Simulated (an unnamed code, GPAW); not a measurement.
# Screening of a field by O/Pb(111)

Wanted: the out-of-plane polarisability of O/Pb(111).

Calculated with GPAW 26.7.0 and the unnamed code; unnamed-code plane waves; slab in vacuum with a dipole correction, relaxation, in the first sound run; inputs show where later runs differ.

### Step 1. The starting structure

The cell holds 17 atoms: 16 Pb and 1 O. Cell: a = 7.000 Å, b = 7.000 Å, c = 23.214 Å, α = 90.0°, β = 90.0°, γ = 60.0°. Vacuum lies along c.

### Step 2. Relaxing the atoms

Forces are removed first; all later runs use this geometry. The lowest 8 atoms are held at bulk positions and keep their forces.

Input file input.yaml:

```yaml
crystal:
  lattice:
    - [7.0003571337, 0.0, 0.0]
    - [3.5001785669, 6.0624871134, 0.0]
    - [0.0, 0.0, 23.2144712849]
  atoms:
    - { symbol: Pb, position: [0.0, 0.0, 0.3015360511] }
    - { symbol: Pb, position: [0.1666666667, 0.1666666666, 0.424643909] }
    - { symbol: Pb, position: [0.3333333334, 0.3333333334, 0.5477517669] }
    - { symbol: Pb, position: [0.0, 0.0, 0.6708596249] }
    - { symbol: Pb, position: [0.0, 0.5, 0.3015360511] }
    - { symbol: Pb, position: [0.1666666667, 0.6666666666, 0.424643909] }
    - { symbol: Pb, position: [0.3333333334, 0.8333333334, 0.5477517669] }
    - { symbol: Pb, position: [0.0, 0.5, 0.6708596249] }
    - { symbol: Pb, position: [0.5, 0.0, 0.3015360511] }
    - { symbol: Pb, position: [0.6666666666, 0.1666666666, 0.424643909] }
    - { symbol: Pb, position: [0.8333333334, 0.3333333334, 0.5477517669] }
    - { symbol: Pb, position: [0.5, 0.0, 0.6708596249] }
    - { symbol: Pb, position: [0.5, 0.5, 0.3015360511] }
    - { symbol: Pb, position: [0.6666666666, 0.6666666666, 0.424643909] }
    - { symbol: Pb, position: [0.8333333334, 0.8333333334, 0.5477517669] }
    - { symbol: Pb, position: [0.5, 0.5, 0.6708596249] }
    - { symbol: O, position: [0.3333333333, 0.3333333333, 0.6984639489] }
kpoints:
  mp_grid: { grid: [5, 5, 1] }
hamiltonian:
  xc: pbe
scf:
  occupations: { method: fermi_dirac, width: 0.1 }
efield:
  axis: 3
  dipole_correction: true
  ramp_width: 0.05
relax:
  f_tol: 0.02
  max_steps: 60
  constraints: [{ sites: [0, 1, 4, 5, 8, 9, 12, 13] }]
output:
  write_potential: true
  write_density: true
  volumetric_format: npy
```

The run is started by

```console
dft run input.yaml --threads 4 --pin off --max-ram 8192MiB --backend cpu --events-out ev --progress --plain --runs-dir out
```

Numbers of over 12 decimals in the logs are rounded to 6 here.

The program printed:

```text
Engine: dft, aarch64-unknown-linux-gnu
Pseudopotentials: kind: paw
Pseudopotential: Pb, paw, valence charge 14, recommended cutoff 420 eV (normal), Pb.paw
Pseudopotential: O, paw, valence charge 6, recommended cutoff 420 eV (normal), O.paw
Functional definition: PBE
  parameter kappa = 0.804
  parameter beta = 0.066725
  exchange = pbe_x(kappa = kappa, mu = beta*pi^2/3)
  correlation = pbe_c(beta = beta)
Crystal: 17 atoms, lattice volume = 985.212 Å³
Basis set: ecut = 420 eV, 19319 PW (Γ), exchange–correlation on 96×96×320 points (8 copies of the dense FFT grid, shifted against one another)
Bands: 138, of which v1, the nominal top of the filled ones, is band 115 counted from 1 (114 counted from 0)
Symmetry: 6 space group operations
Space group: P3m1 (ITA 156), of the structure as read, at distance tolerance 1.0e-4 Å
k-points: 5 of 25 (time reversal used)
Non-local potential: Pb, projectors of the file, l = 0: 2, l = 1: 2, l = 2: 2, l = 3: 2
Non-local potential: O, projectors of the file, l = 0: 2, l = 1: 2, l = 2: 1
PAW form: soft (Blöchl's): semilocal exchange-correlation on the pseudo side does not see the compensation charge
PAW one-centre angular grid: Pb, 590 points (default); XC on 64 Gauss nodes
PAW one-centre angular grid: O, 110 points (default); XC on 64 Gauss nodes
Initial density: superposition of atomic densities (neutral atoms: chi_scale 0, normalization atom), corrected by the library's trained network
Initial wavefunctions: pseudopotential atomic-orbital guess
Functional: x = pbe(κ = 0.804, μ = 0.219515), c = pbe(β = 0.066725)
SCF iter   1: F=—  HF=-191067.229899 eV  |F-HF|=—  |Δ(HF+E_count)|=         —  Δρ=1.65e-3  dr2=3.45e-1  ethr=1.77e-3  p=0.035 e·Å  D=6.50e-3 V/Å  ΔV_dip=-0.15 eV  dr2_dipole=2.12e-1  V_vac-E_F(+/−)=3.59/3.74 eV  ⟨swp⟩=8.0  Hψ=3286  notcnv=0  defer=4
efield: sawtooth ramp at fractional position 0.9750 (placed from the atoms, in the widest stretch of the axis that holds none; the zero of the levels goes with the place), width 0.0500; the density the first Hamiltonian is built on has a dipole p = 0.035 e·Å; the dipole correction subtracts the counter field D = 6.50e-3 V/Å, which shifts the + side's vacuum level by -0.15 eV against the − side's; the planar-averaged density in the ramp window peaks in size at 3.4e-5 e/Å³
preconditioner: auto → LDOS  [metal: Δε(μ)=0.094 eV  Ē_g=15.593 eV  σ=0.100 eV  W_gap=0.23  n_scr=164 (ndim 8)  ℏωp=17.9 eV  f_vac=0.460  D(μ)=7.60/eV (n_scr^D=38)  β→1.0]
SCF iter   2: F=—  HF=-191067.218460 eV  |F-HF|=—  |Δ(HF+E_count)|=   1.14e-2  Δρ=1.02e-3  dr2=3.17e-2  ethr=1.50e-4  p=-0.011 e·Å  D=-1.97e-3 V/Å  ΔV_dip=0.05 eV  dr2_dipole=1.62e-2  V_vac-E_F(+/−)=3.81/3.77 eV  ⟨swp⟩=2.6  Hψ=990  notcnv=0  defer=8
SCF iter   3: F=—  HF=-191067.215417 eV  |F-HF|=—  |Δ(HF+E_count)|=   3.04e-3  Δρ=4.54e-4  dr2=4.62e-3  ethr=1.38e-5  p=0.010 e·Å  D=1.88e-3 V/Å  ΔV_dip=-0.04 eV  dr2_dipole=1.20e-3  V_vac-E_F(+/−)=3.75/3.79 eV  ⟨swp⟩=2.0  Hψ=1294  notcnv=0  defer=8
SCF iter   4: F=—  HF=-191067.214557 eV  |F-HF|=—  |Δ(HF+E_count)|=   8.61e-4  Δρ=7.32e-5  dr2=1.10e-4  ethr=2.01e-6  p=0.008 e·Å  D=1.41e-3 V/Å  ΔV_dip=-0.03 eV  dr2_dipole=3.26e-5  V_vac-E_F(+/−)=3.76/3.80 eV  ⟨swp⟩=2.0  Hψ=1260  notcnv=0  defer=7
SCF iter   5: F=—  HF=-191067.214576 eV  |F-HF|=—  |Δ(HF+E_count)|=   1.92e-5  Δρ=2.85e-5  dr2=1.24e-5  ethr=4.76e-8  p=0.008 e·Å  D=1.44e-3 V/Å  ΔV_dip=-0.03 eV  dr2_dipole=8.67e-9  V_vac-E_F(+/−)=3.77/3.80 eV  ⟨swp⟩=2.0  Hψ=1265  notcnv=0  defer=7
SCF iter   6: F=-191067.214577 eV  HF=-191067.214577 eV  |F-HF|=1.02e-7  |Δ(HF+E_count)|=   6.92e-7  Δρ=6.91e-6  dr2=6.35e-7  ethr=4.35e-9  p=0.008 e·Å  D=1.46e-3 V/Å  ΔV_dip=-0.03 eV  dr2_dipole=1.60e-8  V_vac-E_F(+/−)=3.77/3.80 eV  ⟨swp⟩=13.0  Hψ=7099  notcnv=0
SCF 1 converged in 6 iterations: F = -191067.214577 eV  dr2 = 6.35e-7
  greatest PAW one-centre occupation: 0.980 electrons in one spin orbital (limit 2), on the Pb atom at site 11 (counted from 0), in its partial waves of l = 2
relax step   1: F+E_penalty+E_count = -191067.21457684 eV  Δ(F+E_penalty+E_count) = +0.000e0 eV  max|allowed force component| = 1.748e0 eV/Å  Δτ_max = 0.0000 Å  (6 SCF iters, dr2 threshold 1.00e-5 eV, accepted)
Initial density: handed on by an earlier stage of this run
Initial wavefunctions: those handed on with the density
iter 1 solved again at ethr=8.18e-5 eV; its pass at ethr=3.10e-3 eV (dr2=1.88e-1 eV) is discarded
SCF iter   1: F=—  HF=-191067.560858 eV  |F-HF|=—  |Δ(HF+E_count)|=         —  Δρ=4.05e-3  dr2=1.91e-1  ethr=8.18e-5  p=0.008 e·Å  D=1.46e-3 V/Å  ΔV_dip=-0.03 eV  dr2_dipole=3.15e-2  V_vac-E_F(+/−)=3.76/3.79 eV  ⟨swp⟩=1.4  Hψ=3031  notcnv=0  defer=5
efield: sawtooth ramp at fractional position 0.9750 (handed on by an earlier solve), width 0.0500; the density the first Hamiltonian is built on has a dipole p = 0.008 e·Å; the dipole correction subtracts the counter field D = 1.46e-3 V/Å, which shifts the + side's vacuum level by -0.03 eV against the − side's; the planar-averaged density in the ramp window peaks in size at 3.1e-6 e/Å³
preconditioner: auto → LDOS  [metal: Δε(μ)=0.035 eV  Ē_g=15.526 eV  σ=0.100 eV  W_gap=0.09  n_scr=164 (ndim 8)  ℏωp=17.9 eV  f_vac=0.455  D(μ)=6.96/eV (n_scr^D=26)  β→1.0]
SCF iter   2: F=—  HF=-191067.541093 eV  |F-HF|=—  |Δ(HF+E_count)|=   1.98e-2  Δρ=2.22e-3  dr2=7.63e-2  ethr=8.18e-5  p=-0.058 e·Å  D=-1.06e-2 V/Å  ΔV_dip=0.25 eV  dr2_dipole=1.34e-2  V_vac-E_F(+/−)=4.01/3.76 eV  ⟨swp⟩=2.2  Hψ=1361  notcnv=0  defer=5
SCF iter   3: F=—  HF=-191067.523862 eV  |F-HF|=—  |Δ(HF+E_count)|=   1.72e-2  Δρ=5.38e-4  dr2=6.01e-3  ethr=3.32e-5  p=-0.021 e·Å  D=-3.90e-3 V/Å  ΔV_dip=0.09 eV  dr2_dipole=4.47e-4  V_vac-E_F(+/−)=3.86/3.77 eV  ⟨swp⟩=2.0  Hψ=1330  notcnv=0  defer=8
SCF iter   4: F=—  HF=-191067.522869 eV  |F-HF|=—  |Δ(HF+E_count)|=   9.93e-4  Δρ=1.24e-4  dr2=1.82e-4  ethr=2.61e-6  p=-0.024 e·Å  D=-4.49e-3 V/Å  ΔV_dip=0.10 eV  dr2_dipole=5.00e-6  V_vac-E_F(+/−)=3.87/3.77 eV  ⟨swp⟩=2.0  Hψ=1262  notcnv=0  defer=8
SCF iter   5: F=-191067.522890 eV  HF=-191067.522889 eV  |F-HF|=2.35e-7  |Δ(HF+E_count)|=   2.01e-5  Δρ=3.23e-5  dr2=1.19e-5  ethr=4.35e-8  p=-0.024 e·Å  D=-4.43e-3 V/Å  ΔV_dip=0.10 eV  dr2_dipole=3.38e-7  V_vac-E_F(+/−)=3.87/3.77 eV  ⟨swp⟩=11.8  Hψ=7066  notcnv=0
SCF 2 converged in 5 iterations: F = -191067.522890 eV  dr2 = 1.19e-5
  greatest PAW one-centre occupation: 0.980 electrons in one spin orbital (limit 2), on the Pb atom at site 7 (counted from 0), in its partial waves of l = 2
[...]
relax step   5: F+E_penalty+E_count = -191067.60413421 eV  Δ(F+E_penalty+E_count) = +1.549e-3 eV  max|allowed force component| = 6.855e-2 eV/Å  Δτ_max = 0.1014 Å  (7 SCF iters, rejected (line search))
[...]
relax step   6: F+E_penalty+E_count = -191067.60886425 eV  Δ(F+E_penalty+E_count) = -3.181e-3 eV  max|allowed force component| = 1.926e-2 eV/Å  Δτ_max = 0.0493 Å  (6 SCF iters, accepted)
SCF iter   1: F=—  HF=-191067.610413 eV  |F-HF|=—  |Δ(HF+E_count)|=         —  Δρ=6.73e-4  dr2=3.56e-3  ethr=7.15e-6  p=-0.068 e·Å  D=-1.25e-2 V/Å  ΔV_dip=0.29 eV  dr2_dipole=8.85e-5  V_vac-E_F(+/−)=4.07/3.78 eV  ⟨swp⟩=3.6  Hψ=1725  notcnv=0  defer=9
efield: sawtooth ramp at fractional position 0.9750 (handed on by an earlier solve), width 0.0500; the density the first Hamiltonian is built on has a dipole p = -0.068 e·Å; the dipole correction subtracts the counter field D = -1.25e-2 V/Å, which shifts the + side's vacuum level by +0.29 eV against the − side's; the planar-averaged density in the ramp window peaks in size at 2.7e-6 e/Å³
preconditioner: auto → LDOS  [metal: Δε(μ)=0.060 eV  Ē_g=15.520 eV  σ=0.100 eV  W_gap=0.15  n_scr=164 (ndim 8)  ℏωp=17.9 eV  f_vac=0.451  D(μ)=7.94/eV (n_scr^D=38)  β→1.0]
SCF iter   2: F=—  HF=-191067.609574 eV  |F-HF|=—  |Δ(HF+E_count)|=   8.39e-4  Δρ=2.15e-4  dr2=7.77e-4  ethr=1.55e-6  p=-0.074 e·Å  D=-1.36e-2 V/Å  ΔV_dip=0.32 eV  dr2_dipole=2.05e-7  V_vac-E_F(+/−)=4.10/3.78 eV  ⟨swp⟩=3.0  Hψ=1396  notcnv=0  defer=9
SCF iter   3: F=—  HF=-191067.609436 eV  |F-HF|=—  |Δ(HF+E_count)|=   1.38e-4  Δρ=8.84e-5  dr2=1.29e-4  ethr=3.38e-7  p=-0.072 e·Å  D=-1.32e-2 V/Å  ΔV_dip=0.31 eV  dr2_dipole=2.50e-5  V_vac-E_F(+/−)=4.09/3.78 eV  ⟨swp⟩=2.0  Hψ=1262  notcnv=0  defer=9
SCF iter   4: F=—  HF=-191067.609418 eV  |F-HF|=—  |Δ(HF+E_count)|=   1.78e-5  Δρ=1.34e-5  dr2=4.92e-6  ethr=5.60e-8  p=-0.072 e·Å  D=-1.32e-2 V/Å  ΔV_dip=0.31 eV  dr2_dipole=1.15e-6  V_vac-E_F(+/−)=4.09/3.78 eV  ⟨swp⟩=2.0  Hψ=1257  notcnv=0  defer=9
SCF iter   5: F=—  HF=-191067.609452 eV  |F-HF|=—  |Δ(HF+E_count)|=   3.41e-5  Δρ=6.59e-6  dr2=4.16e-7  ethr=2.14e-9  p=-0.072 e·Å  D=-1.32e-2 V/Å  ΔV_dip=0.31 eV  dr2_dipole=1.13e-8  V_vac-E_F(+/−)=4.09/3.78 eV  ⟨swp⟩=2.2  Hψ=1278  notcnv=0  defer=9
SCF iter   6: F=-191067.609453 eV  HF=-191067.609453 eV  |F-HF|=7.20e-8  |Δ(HF+E_count)|=   4.61e-7  Δρ=1.37e-6  dr2=2.10e-8  ethr=4.35e-11  p=-0.072 e·Å  D=-1.32e-2 V/Å  ΔV_dip=0.31 eV  dr2_dipole=9.87e-10  V_vac-E_F(+/−)=4.09/3.78 eV  ⟨swp⟩=10.6  Hψ=5578  notcnv=0
SCF 7 converged in 6 iterations: F = -191067.609453 eV  dr2 = 2.10e-8
relax step   7: F+E_penalty+E_count = -191067.60945280 eV  Δ(F+E_penalty+E_count) = -5.885e-4 eV  max|allowed force component| = 2.229e-3 eV/Å  Δτ_max = 0.0360 Å  (6 SCF iters, accepted)
NSCF: frozen V_eff on 5 k-points
the band table was solved once a step of the walk had ended and its energy, with any forces and stress, was formed, with the checks that follow a solve (3043 applications of the Hamiltonian). They found nothing against the state; the energy, forces and stress were not computed again (output.eigenvalues in the input reference)
WARN: The output density's exchange-correlation potential varies sharply where the density is thin. Do not read a vacuum level from v_tot or v_xc, or from such a field of the output density. On a cell that repeats whose density bears no net charge and no dipole along the vacuum's axis use v_es (v_loc + v_h of the components); under efield.dipole_correction with no amplitude use v_es + v_field, which holds any externa [...]
SCF converged after 6 iterations
Free energy (F): -191067.609453 eV
Harris-Foulkes:  -191067.609453 eV  (|F-HF|=7.20e-8)
Internal energy: -191067.340979 eV  (E = F + TS)
E sigma→0 (E₀):  -191067.475216 eV
Entropy (-TS):   -0.268474 eV (-15.793 meV/atom)
Fermi energy:    3.496052 eV
Dipole field:    D = -0.013214 V/Å  (p = -0.071944 e·Å, saw-weighted, corrected)
Work function:   Φ+ = 4.0855 eV   Φ− = 3.7787 eV
Levels:          The Fermi level and band energies are counted from a zero that moves with the ramp; work functions are not
--- Per-component energies (eV) ---
  E_band       = -2280.689360
  E_kinetic    = 4789.137511
  E_local      = -125247.948553  (includes V_loc(G=0)·N_el)
  E_nonlocal   = 5641.924985
  E_hartree    = 60067.155734
  E_xc         = -3600.757207
  E_vxc        = -2206.411799  (∫ρ·V_xc dr)
  E_paw        = -166646.907941  (= ΣΔE_a)
  E_vpaw       = -5391.359899  (= ΣTr[D̂ρ^β])
  E_aug_tail   = 0.003088  (compensation charges beyond the density's cutoff)
  E_efield     = 0.000475  (sawtooth field / dipole correction)
  E_vefield    = -0.337077  (∫n·V_field dr)
  E_ewald      = 33930.050929
  E_smearing   = -0.268474  (= −TS)
  E_closure    = -0.000000  (closes the sum)
  Σ components = -191067.609453   (vs F -191067.609453, Δ=0.00e0)
--- Forces (eV/Å), atoms counted from 1 ---
  atom   1  Pb     0.00000000    -0.00000000     0.01599292
  atom   2  Pb    -0.01064104    -0.00614361    -0.01777498
  atom   3  Pb     0.00000000    -0.00000000     0.00124918
  atom   4  Pb    -0.00000000    -0.00000000    -0.00169584
  atom   5  Pb    -0.03508723     0.02025762     0.03910338
  atom   6  Pb     0.00000000     0.01228721    -0.01777498
  atom   7  Pb    -0.00099541     0.00057470     0.00061464
  atom   8  Pb     0.00193073    -0.00111471     0.00079534
  atom   9  Pb    -0.00000000    -0.04051524     0.03910338
  atom  10  Pb     0.01064104    -0.00614361    -0.01777498
  atom  11  Pb    -0.00000000    -0.00114940     0.00061464
  atom  12  Pb     0.00000000     0.00222941     0.00079534
  atom  13  Pb     0.03508723     0.02025762     0.03910338
  atom  14  Pb    -0.00000000    -0.00000000    -0.08279666
  atom  15  Pb     0.00099541     0.00057470     0.00061464
  atom  16  Pb    -0.00193073    -0.00111471     0.00079534
  atom  17  O      0.00000000     0.00000000    -0.00096860
  max |Σ_I F_I| component: 3.89e-6 eV/Å
--- Band table (eV; the first three rows and the last of 5) ---
  k-point 0: bands = [... 111 lower, 1.8882, 2.0878, 3.1619, 4.3355, 4.3355, 4.3780, 4.4577, 4.6762, ... 19 higher]
  k-point 1: bands = [... 111 lower, 2.2370, 2.3293, 3.2903, 3.5264, 3.9569, 4.0727, 4.5607, 4.7935, ... 19 higher]
  k-point 2: bands = [... 111 lower, 2.7945, 2.9668, 3.2104, 3.3157, 3.6862, 4.0640, 4.1691, 4.1709, ... 19 higher]
  k-point 4: bands = [... 111 lower, 2.8717, 3.1320, 3.2179, 3.4686, 3.5807, 3.7072, 3.8575, 3.9605, ... 19 higher]
--- Relaxed structure (7 steps of the walk, 6 accepted, 0 SCFs on fresh bases) ---
  F+E_penalty+E_count = -191067.60945280 eV   max|allowed force component| = 2.229e-3 eV/Å
  atoms:
    - { symbol: Pb, position: [2.1512972102730916e-17, -1.3061447348317426e-17, 0.3015360511] }
    - { symbol: Pb, position: [0.166667, 0.166667, 0.424644] }
    - { symbol: Pb, position: [0.333333, 0.333333, 0.551388] }
    - { symbol: Pb, position: [2.1512972102730916e-17, -1.3061447348317424e-17, 0.673461] }
    - { symbol: Pb, position: [1.1102230246251565e-16, 0.5, 0.3015360511] }
    - { symbol: Pb, position: [0.166667, 0.666667, 0.424644] }
    - { symbol: Pb, position: [0.329884, 0.835058, 0.551719] }
    - { symbol: Pb, position: [-0.00649318, 0.503247, 0.680616] }
    - { symbol: Pb, position: [0.5, -1.3061447348317426e-17, 0.3015360511] }
    - { symbol: Pb, position: [0.666667, 0.166667, 0.424644] }
    - { symbol: Pb, position: [0.835058, 0.329884, 0.551719] }
    - { symbol: Pb, position: [0.503247, -0.00649318, 0.680616] }
    - { symbol: Pb, position: [0.500000, 0.500000, 0.3015360511] }
    - { symbol: Pb, position: [0.666667, 0.666667, 0.424644] }
    - { symbol: Pb, position: [0.835058, 0.835058, 0.551719] }
    - { symbol: Pb, position: [0.503247, 0.503247, 0.680616] }
    - { symbol: O, position: [0.333333, 0.333333, 0.721004] }
```

Elapsed: 4 min, on 4 threads of Arm Neoverse N1, shared host; peak memory 2.7 GiB.

The steps of the relaxation:

| step | energy less that of the first step (eV) | largest force component (eV/Å) |
| --- | --- | --- |
| 1 | 0.0000 | 1.7480 |
| 2 | -0.3083 | 0.4659 |
| 3 | -0.3660 | 0.2569 |
| 4 | -0.3911 | 0.0487 |
| 5 | -0.3896 | 0.0685 |
| 6 | -0.3943 | 0.0193 |
| 7 | -0.3949 | 0.0022 |

Relaxation step 5 was tried and not accepted.

Forces are held to the 6 operations that the run works with; a distortion that breaks them can't arise in this run.

The atoms that moved most (Å):

```
atom      dx      dy     dz  length
 O17   0.000   0.000  0.523   0.523
Pb16   0.034   0.020  0.226   0.230
Pb12   0.000  -0.039  0.226   0.230
 Pb8  -0.034   0.020  0.226   0.230
 Pb7  -0.018   0.010  0.092   0.094
Pb11   0.000  -0.021  0.092   0.094
Pb15   0.018   0.010  0.092   0.094
 Pb3   0.000   0.000  0.084   0.084
```

This step gave:

| Item | Value |
| --- | --- |
| free energy | -191067.6095 eV |
| smearing term TS | 0.2685 eV |
| symmetry operations | 6 |
| upper work function | 4.086 eV |
| lower work function | 3.779 eV |
| dipole along the normal | -0.07194 e·Å |
| dipole field | -0.01321 V/Å |
| vacuum level above | 7.582 eV |
| vacuum level below | 7.275 eV |

The electrostatic potential energy of an electron (with the applied field's), less the Fermi level, planar mean oscillates, so the rows of the table below give means over windows of 1 Å about each position, cut where the curve ends. Its maxima inside the range that stand out by 2 % of the span (Å: eV): 8.4: 1.22, 11.3: 1.49, 14.2: 1.40. Its minima: 7.0: -11.7, 9.9: -11.8, 12.8: -11.8, 15.8: -11.8.

Electrostatic potential energy of an electron (with the applied field's), less the Fermi level, planar mean against z; means over each step:

```csv
z (Å),"electrostatic potential energy of an electron (with the applied field's), less the Fermi level, planar mean (eV)"
0,3.86
1,3.78
2,3.78
3,3.77
4,3.73
5,3.30
6,-1.83
7,-10.9
8,-2.28
9,-3.81
10,-10.7
11,-0.810
12,-4.41
13,-10.6
14,-0.415
15,-5.12
16,-10.5
17,-0.359
18,3.78
19,4.06
20,4.08
21,4.09
22,4.09
23,4.04
```

Table of valence density, planar mean by z:

```csv
z (Å),"valence density, planar mean (e/Å³)"
3.0,1.0e-4
3.5,3.3e-4
4.0,0.00109
4.5,0.00353
5.0,0.0120
5.5,0.0409
6.0,0.152
6.5,0.576
7.0,1.07
7.5,0.576
8.0,0.167
8.5,0.110
9.0,0.232
9.5,0.769
10.0,1.02
10.5,0.409
11.0,0.127
11.5,0.103
12.0,0.265
12.5,0.838
13.0,0.966
13.5,0.353
14.0,0.120
14.5,0.108
15.0,0.302
15.5,0.893
16.0,0.936
16.5,0.436
17.0,0.197
17.5,0.0450
18.0,0.00930
18.5,0.00228
19.0,5.8e-4
19.5,1.6e-4
20.0,4.3e-5
```

The relaxation lowered the energy of the cell by 0.395 eV.

[end of part 1 of 3]

[Logs are printed without paths, hosts, clocks, repeated set-up lines and the standing remarks that a program may print on its own settings, such as how far it seeks lower states.]

[Hosts, paths, dates, database ids (printed as entryN), source tags and the programs' standing remarks are cut or masked in the printed files.]
